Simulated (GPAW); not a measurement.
**A GW run on RbH (honeycomb monolayer) in GPAW, with inputs changed**

What do changed inputs do to GW on RbH (honeycomb monolayer)?

Program: GPAW 26.7.0. Level of theory: LDA and many-body steps on it, plane waves. Results are calculated unless marked as measured.

### Step 1. The structure

The cell holds 2 atoms: 1 Rb and 1 H. Its edges and angles: a = 4.612 Å, b = 4.612 Å, c = 11.400 Å, α = 90.0°, β = 90.0°, γ = 120.0°. Vacuum lies along c.

Coordinates:

```cif
data_structure
_symmetry_space_group_name_H-M 'P 1'
_symmetry_Int_Tables_number 1
_cell_length_a 4.6120
_cell_length_b 4.6120
_cell_length_c 11.4000
_cell_angle_alpha 90.000
_cell_angle_beta 90.000
_cell_angle_gamma 120.000
_cell_volume 210.00
loop_
_atom_site_label
_atom_site_type_symbol
_atom_site_fract_x
_atom_site_fract_y
_atom_site_fract_z
_atom_site_occupancy
Rb1 Rb 0.33333 0.66667 0.50012 1
H2 H 0.66667 0.33333 0.49989 1
```

The structure was relaxed with LDA. The runs that relaxed it are not among those shown.

### Step 2. Base

This step: GPAW 26.7.0; G0W0 on LDA, plane waves, PAW.

Now the one-shot GW correction: screening in the RPA, then the self-energy of the levels asked for.

File run.py:

```python
import json
import numpy as np
from gpaw.mpi import world
from gpaw.response.g0w0 import G0W0

gw = G0W0('full.gpw',
    filename='gw',
    kpts=[0, 6, 9],
    bands=(3, 7),
    ecut=24,
    nbands=56,
    truncation='2D',
    integrate_gamma='sphere',
    q0_correction=True,
    frequencies={'type': 'nonlinear', 'domega0': 0.15, 'omega2': 15.0},
    eta=0.1,
    nblocksmax=True)
gw.calculate()
res = {mode: {k: v for k, v in r.items() if k != 'sigma_eskwn'}
       for mode, r in gw.all_results.items()}

if world.rank == 0:
    with open('result.json', 'w') as f:
        json.dump(res, f, default=lambda x: x.tolist())
```

Run with:

```sh
$ mpirun -n 4 gpaw python run.py
```

Numbers of over 12 decimals in the logs are rounded to 6 here.

Output:

```text
Using integrator: PointIntegrator
NonLinearFrequencyDescriptor(from 0.000 to 50.846 eV, 142 points)
Nonperiodic BCs:  [False False  True]
Using integrator: PointIntegrator
NonLinearFrequencyDescriptor(from 0.000 to 50.846 eV, 142 points)
Nonperiodic BCs:  [False False  True]
Applying analytical 2D correction to W:
    Evaluating Gamma point contribution to W on a 11x11x1 grid
  ___  _ _ _
 |   || | | |
 | | || | | |
 |__ ||_____|
 |___|

BZ k-points: Symmetries present (total): 6

  [... matrices ...]
81 k-points: 9 x 9 x 1 Monkhorst-Pack grid
12 k-points in the irreducible part of the Brillouin zone
       k-points in crystal coordinates                weights
   0:     0.00000000    0.00000000    0.00000000          1/81
   1:     0.11111111    0.00000000    0.00000000          6/81
   2:     0.22222222   -0.11111111    0.00000000          6/81
   3:     0.22222222    0.00000000    0.00000000          6/81
   4:     0.33333333   -0.11111111    0.00000000         12/81
   5:     0.33333333    0.00000000    0.00000000          6/81
   6:     0.33333333    0.33333333    0.00000000          2/81
   7:     0.44444444   -0.22222222    0.00000000          6/81
   8:     0.44444444   -0.11111111    0.00000000         12/81
   9:     0.44444444    0.00000000    0.00000000          6/81
          ...
  11:     0.44444444    0.44444444    0.00000000          6/81

Distributing spins, k-points and bands (1 x 3 x 4) over 1 process
Number of blocks: 4

Quasi particle states:
k-points (IBZ indices): [0, 6, 9]
Band range: (3, 7)
  [... matrices ...]
Computational parameters:
Plane wave cut-off: 24 eV
Number of bands: 56
Coulomb cutoff: 2D
Broadening: 0.1 eV

fxc modes: GW
Kernel: RPA
Using full-frequency real axis integration
Summing all q:

Calculating screened Coulomb potential
2D Coulomb truncation
NonLinearFrequencyDescriptor(from 0.000 to 50.846 eV, 142 points)
Removing empty qpoint cache files...

Calculating chi0 body with:
    Ground state adapter containing:
    Number of spins: 1
    Number of kpoints: 81
    Number of irreducible kpoints: 12
    Number of completely occupied states: 5
    Number of partially occupied states: 5
    Occupied states memory: 3.893280 M / cpu

    Linear response parametrization:
    q_c: [0.0, 0.0, 0.0]
    Number of frequency points: 142
    Planewave cutoff: 24.0
    Number of bands: 56
    Number of planewaves: 51
    Broadening (eta): 0.1
    comm.size: 4
    kncomm.size: 1
    blockcomm.size: 4

    Memory estimate of potentially large arrays:
        chi0_wGG: 1.408928 M / cpu
Integrating chi0 body.

Symmetries of q_c:
    Direct symmetries (Uq -> q): 6
    Indirect symmetries (TUq -> q): 6
In total 12 allowed symmetries.

  [... matrices ...]
12 groups of equivalent kpoints. 85.185185% reduction.

Integral kind: spectral function
Integrating chi0 head and wings.

Symmetries of q_c:
    Direct symmetries (Uq -> q): 6
    Indirect symmetries (TUq -> q): 6
In total 12 allowed symmetries.

  [... matrices ...]
12 groups of equivalent kpoints. 85.185185% reduction.

Integral kind: spectral function wings

Calculating chi0 body with:
    Ground state adapter containing:
    Number of spins: 1
    Number of kpoints: 81
    Number of irreducible kpoints: 12
    Number of completely occupied states: 5
    Number of partially occupied states: 5
[... the further q-points ...]

Results:
f:      Occupation numbers
eps:     KS-eigenvalues [eV]
vxc:     KS vxc [eV]
exx:     Exact exchange [eV]
sigma:   Self-energies [eV]
dsigma:  Self-energy derivatives
Z:       Renormalization factors
qp:      QP-energies [eV]

k-point 0 (0): (0.000, 0.000, 0.000)                GW
band       f     eps     vxc     exx   sigma  dsigma       Z      qp
                                                                   GW
   3   1.000 -12.795 -19.373 -24.884   2.126  -0.213   0.825 -15.586
   4   1.000  -3.674  -8.788 -12.442   1.518  -0.404   0.712  -5.194
   5   0.000   0.383  -2.815  -1.128  -0.720  -0.096   0.912   1.264
   6   0.000   0.517  -3.265  -1.119  -1.005  -0.114   0.898   1.542

k-point 1 (6): (0.333, 0.333, 0.000)                GW
band       f     eps     vxc     exx   sigma  dsigma       Z      qp
                                                                   GW
   3   1.000 -12.927 -19.027 -24.558   2.121  -0.229   0.814 -15.701
   4   1.000  -2.508 -10.409 -13.909   1.500  -0.301   0.769  -4.046
[...]
k-point 2 (9): (0.444, 0.000, 0.000)                GW
band       f     eps     vxc     exx   sigma  dsigma       Z      qp
                                                                   GW
[...]
4   1.000  -2.677 -10.116 -13.602   1.476  -0.311   0.763  -4.209
   5   0.000   0.985  -5.553  -2.370  -1.482  -0.157   0.865   2.456
   6   0.000   1.504  -4.698  -1.596  -1.362  -0.147   0.872   3.021
```

Run time: 94 s. Hardware: 4 MPI ranks of Arm Neoverse V2, shared host; peak memory 2.1 GiB.

This step gave:

* G0W0 gap on the points computed: 5.310 eV
* least direct G0W0 gap on the computed points: 6.459 eV
* Z at the valence top: 0.7687
* Z at the conduction bottom: 0.9122
* starting gap on the mesh: 2.891 eV
* k of the valence top: 0.3333, 0.3333, 0
* k of the conduction bottom: 0, 0, 0

The gap on the mesh goes from 2.89 eV to 5.31 eV, a correction of +2.42 eV.

### Step 3. Response cutoff of 2 eV

run.py, as its differences from that of step 2:

```diff
@@ -9,4 +9,4 @@
     bands=(3, 7),
-    ecut=24,
-    nbands=56,
+    ecut=2,
+    nbands=25,
     truncation='2D',
```

Run with:

```sh
$ mpirun -n 4 gpaw python run.py
```

Output:

```text

--- the script ended with ---
AssertionError
```

Run time: 12 s. Hardware: 4 MPI ranks; peak memory 1.3 GiB.

The run stopped with an error after 12 s.

The fault put into this input: response cutoff of 2 eV.

### Step 4. Side by side

Times are wall times on 4 MPI ranks of Arm Neoverse V2, shared host, good to a factor of about two.

```csv
run,mesh,bands,screening cutoff (eV),DFT gap (eV),gap on the mesh (eV),direct (eV),time
base,9×9×1,56,24,2.891,5.310,6.459,94 s
```

### Step 5. Results

| Quantity | Value |
| --- | --- |
| base | 5.310 eV |
| known limits | not at the basis limit; no spin-orbit coupling |

What this shows: Bands and cutoff are finite, so the gap is not at the basis limit. The miss can reach some tenths of an eV and take either sign; the mesh is an error of its own. These stock PAW sets were not made for GW. In the G0W0 run levels were corrected at 3 k points alone, so a gap called «on the mesh» is the least over those, and an edge elsewhere would be missed. Mesh or cutoff lie under what a gap needs, so these runs test behaviour and cost; their gaps are not to be quoted. The many-body steps are scalar-relativistic: spin-orbit coupling is not in them.

[Paths, hosts, dates, memory and timing lines, banners, echoed tables and standing remarks are left out of the program output.]

[Logs are printed without paths, hosts, clocks, repeated set-up lines and the standing remarks that a program may print on its own settings, such as how far it seeks lower states.]

[Runs of the session that timed out or met a known fault of the program may be left out.]

[Hosts, paths, dates, database ids (printed as entryN), source tags and the programs' standing remarks are cut or masked in the printed files.]
